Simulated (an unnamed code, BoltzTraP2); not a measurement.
# Carriers in CsNaI2 (invented, CuAu-ordered zincblende type), part 5 of 5

Wanted: the gap, valleys, effective masses and constant-relaxation-time transport of CsNaI2 (invented, CuAu-ordered zincblende type).

unnamed code; DFT PBE, scalar-relativistic, plane waves, PAW.

So far, gap on the ground-state mesh (eV): step 2 (a first look on a coarse mesh) 3.36; step 4 (relaxing the structure) 3.38; step 5 (tight relaxation) 3.34; step 6 (band mesh and path) 3.34; step 7 (effective masses) 3.34. Also hole density-of-states mass at 300 K (m_e): step 8 (transport from the interpolated bands) 4.01.

## Step 9: The same bands in BoltzTraP2

BoltzTraP2 reads the same dense bands, as an independent check.

This step: DFT PBE, scalar-relativistic, plane waves, PAW; rigid bands, constant relaxation time (BoltzTraP2 26.3.1).

Command:

```
$ btp2 -vv -n 2 interpolate -m 3 -e -0.13 -E 0.13 boltztrap.boltztrap
$ btp2 -vv -n 2 integrate interpolation.bt2 300:801:250
```

Numbers of over 12 decimals in the logs are rounded to 6 here.

The log of the run:

```text
[... loader messages cut ...]
INFO    │ successfully loaded a VASP calculation
INFO    │ Fermi energy: 0.078239
INFO    │ Number of independent second-order linear response tensors: 2
INFO    │ Nvalence (before BANDANA) = 52.0
INFO    │ BANDANA output
INFO    │ 20 -0.029498 -0.00965527 True
INFO    │ 21 -0.013861 -0.00507074 True
INFO    │ 22 -0.00807424 -0.00231331 True
INFO    │ 23 -0.00172582 0.00671325 True
INFO    │ 24 0.00130672 0.011257 True
INFO    │ 25 0.00628168 0.016822 True
INFO    │ 26 0.139655 0.204675 True
INFO    │ 27 0.180496 0.219367 True
INFO    │ 28 0.204945 0.233749 True
INFO    │ Nvalence (after BANDANA chops off low and high lying bands) = 12.0
INFO    │ there are 105 irreducible k points in the input
INFO    │ 315 irreducible k points have been requested
INFO    │ 16 unique rotations
INFO    │ 5040 total k points in the sphere
INFO    │ 422 irreducible k points have been generated
INFO    │ the interpolation took 0.0227 s
INFO    │ about to save the results to <dir>
INFO    │ saving the results took 0.0179 s
INFO    │ successfully loaded a BT2 calculation
INFO    │ Fermi energy: 0.078239
INFO    │ sucessfully loaded interpolation.bt2
INFO    │ rebuilding the bands took 0.0802 s
INFO    │ computing the DOS took 0.0493 s
INFO    │ smoothing the DOS took 0.000621 s
INFO    │ Temperatures: [300. 550. 800.]
INFO    │ Fermi level from DFT: 0.078239
INFO    │ Refined Fermi level: 0.078263
INFO    │ Intrinsic chemical potential for each T: [0.07826332 0.07826332 0.07826332]
INFO    │ Chemical potentials: [-0.00593893 -0.00546455 -0.00499017 -0.00451579 -0.00404142 -0.00356704
INFO    │  ...
INFO    │ computing the FD moments took 0.105 s
INFO    │ trace output file: interpolation.trace
INFO    │ conductivity/seebeck output file: interpolation.condtens
INFO    │ Hall coefficient output file: interpolation.halltens
INFO    │ JSON output file: interpolation.btj
```

The job ended after 3.4 s (2 threads of Arm Neoverse V2, shared host; peak memory 0.9 GiB; 3.5 s of CPU time).

Resolved: 1.6 or more steps of the interpolation mesh to the thermal or Fermi wavevector, and some 400 points in the thermal shell; interpolated between the rows of .condtens and .halltens to the stated doping; y agrees with x. Transport, by row:

```
T (K)  doping (cm^-3, + holes)  mu - E_VBM (eV)  S x (uV/K)  S z (uV/K)  sigma/tau x (1/(Ω m s))  sigma/tau z (1/(Ω m s))  kappa_e/tau x (W/(m K s))  kappa_e/tau z (W/(m K s))  R_H xyz, B along z (cm³/C)  resolved by the mesh
  300                 -1.00e21            4.041       -14.1         0.2                  4.72e19                  4.91e19                    3.29e14                    3.11e14                    -0.00607                    no
  300                 -3.00e20            3.688       -26.5       -21.4                  1.73e19                  1.55e19                    1.15e14                    1.08e14                     -0.0201                    no
  300                 -1.00e20            3.516       -67.7       -70.3                  6.06e18                  6.14e18                    3.92e13                    3.84e13                     -0.0616                    no
  300                 -3.00e19            3.414      -117.9      -115.7                  1.93e18                  1.94e18                    1.10e13                    1.07e13                      -0.204                    no
  300                 -1.00e19            3.364      -195.7      -206.3                  6.51e17                  6.19e17                    3.72e12                    3.41e12                      -0.619                    no
  300                 -1.00e18            3.293      -388.6        -390                  6.53e16                  6.20e16                    3.36e11                    3.62e11                       -6.24                    no
  300                  1.00e18           0.1372       683.9       646.3                  4.54e15                  1.26e16                    2.75e10                    4.97e10                         6.1                   yes
  300                  1.00e19           0.0774       486.1       448.2                  4.53e16                  1.25e17                    2.76e11                    4.97e11                        0.61                   yes
  300                  3.00e19           0.0482       392.8       354.5                  1.35e17                  3.70e17                    8.26e11                    1.48e12                       0.203                   yes
  300                  1.00e20           0.0146       293.6       253.9                  4.45e17                  1.19e18                    2.74e12                    4.85e12                      0.0609                   yes
  300                  3.00e20          -0.0204       211.4       168.2                  1.28e18                  3.20e18                    8.02e12                    1.35e13                      0.0202                   yes
  300                  1.00e21          -0.0678       140.5        87.8                  3.80e18                  7.76e18                    2.29e13                    3.48e13                     0.00569                   yes
  550                 -1.00e21            4.038       -24.1       -21.7                  4.60e19                  4.62e19                    5.86e14                    5.91e14                    -0.00617                   yes
  550                 -3.00e20            3.682       -56.3       -51.2                  1.67e19                  1.52e19                    2.09e14                    1.99e14                     -0.0207                    no
  550                 -1.00e20            3.505      -106.4      -103.8                  5.89e18                  5.88e18                    6.99e13                    6.55e13                     -0.0626                    no
  550                 -3.00e19            3.392        -182      -182.6                  1.84e18                  1.82e18                    2.01e13                    1.92e13                      -0.209                    no
  550                 -1.00e19            3.323      -268.4      -270.9                  6.24e17                  6.12e17                    6.46e12                    6.13e12                      -0.625                   yes
  550                 -1.00e18            3.206      -463.3      -466.1                  6.29e16                  6.14e16                    6.31e11                    6.03e11                       -6.25                   yes
  550                  1.00e18           0.3119       779.3       726.3                  3.33e15                  6.59e15                    2.47e10                    3.10e10                        5.84                   yes
  550                  1.00e19           0.2026       581.1         528                  3.32e16                  6.57e16                    2.47e11                    3.09e11                       0.584                   yes
  550                  3.00e19           0.1502       486.8       433.6                  9.95e16                  1.96e17                    7.38e11                    9.23e11                       0.194                   yes
  550                  1.00e20           0.0921       384.2       330.8                  3.29e17                  6.38e17                    2.43e12                    3.02e12                       0.058                   yes
  550                  3.00e20           0.0371       292.7       238.7                  9.62e17                  1.79e18                    7.03e12                    8.63e12                       0.019                   yes
  550                  1.00e21           -0.029       197.3       142.3                  2.96e18                  4.89e18                    2.10e13                    2.46e13                     0.00531                   yes
  800                 -1.00e21            4.032       -35.8       -39.9                  4.51e19                  4.53e19                    8.27e14                    8.16e14                    -0.00622                   yes
  800                 -3.00e20            3.673       -80.5       -77.1                  1.64e19                  1.51e19                    2.85e14                    2.79e14                     -0.0208                   yes
  800                 -1.00e20            3.487      -142.2      -137.2                  5.80e18                  5.67e18                    9.50e13                    8.94e13                     -0.0625                    no
  800                 -3.00e19            3.358      -228.7      -226.5                  1.79e18                  1.76e18                    2.78e13                    2.60e13                      -0.209                   yes
  800                 -1.00e19            3.268        -318      -316.8                  6.04e17                  5.94e17                    9.13e12                    8.52e12                      -0.627                   yes
  800                 -1.00e18            3.103      -513.9      -513.2                  6.08e16                  5.96e16                    9.04e11                    8.43e11                       -6.26                   yes
  800                  1.00e18           0.5062         820       768.6                  2.55e15                  4.02e15                    1.97e10                    2.02e10                         5.4                   yes
  800                  1.00e19           0.3474       621.6       570.2                  2.55e16                  4.01e16                    1.98e11                    2.02e11                        0.54                   yes
  800                  3.00e19           0.2714         527       475.6                  7.64e16                  1.20e17                    5.93e11                    6.05e11                        0.18                   yes
  800                  1.00e20           0.1877       423.6       372.2                  2.53e17                  3.93e17                    1.96e12                    2.00e12                      0.0535                   yes
  800                  3.00e20           0.1099       329.8       278.3                  7.46e17                  1.13e18                    5.78e12                    5.83e12                      0.0175                   yes
  800                  1.00e21           0.0199       228.5       176.7                  2.35e18                  3.29e18                    1.82e13                    1.78e13                     0.00488                   yes
```

Where its mesh resolves the carriers it lies within 2 µV/K of the own sums, in the mean over directions.

## Step 10: Outcome

* gap: 3.342 eV, indirect
* valence-band maximum: M
* conduction-band minimum: Γ
* electron masses (mₑ): 0.422, 0.422, 0.451
* hole masses (mₑ): 1.35, 5.3, 5.3
* Seebeck coefficient at 300 K, n-type 1e19 cm⁻³ (x, y, z): -196, -196, -203 µV/K
* Seebeck coefficient at 300 K, p-type 1e19 cm⁻³ (x, y, z): 488, 488, 449 µV/K

What this shows: CsNaI2 (invented, CuAu-ordered zincblende type) has an indirect gap of 3.34 eV at this level, from M to Γ, with conductivity masses of 0.43 mₑ (from the curvature) for electrons and 2.7 mₑ for holes. The conduction valley is nearly isotropic. At 1e20 cm⁻³ and 300 K the power factor over τ is larger for holes, by a factor of 2.4; equal relaxation times are assumed, which favours heavy bands. BoltzTraP2 and the finer own interpolation differ by 1 µV/K in the median over 6 shared points, 1 at most. Between 1e17 and 1e18 cm⁻³ the Seebeck coefficient of holes falls by 198 µV/K, the (k/e) ln 10 = 198 µV/K a decade of a non-degenerate gas. Holes in wide-gap halides tend to trap themselves and hop, and such crystals are hard to dope, so the p-type rows are formal. Semilocal functionals usually give gaps that are too small, and light masses that are too light along with them. Spin–orbit coupling is left out, which can shift and split bands of the heavier elements. The structure was built on a prototype and is not known to exist; its stability against other structures was not tested.

[Launcher and loader lines and one remark on files are left out of these logs.]

[Logs are printed without paths, hosts, clocks, repeated set-up lines and the standing remarks that a program may print on its own settings, such as how far it seeks lower states.]

[Hosts, paths, dates, database ids (printed as entryN), source tags and the programs' standing remarks are cut or masked in the printed files.]
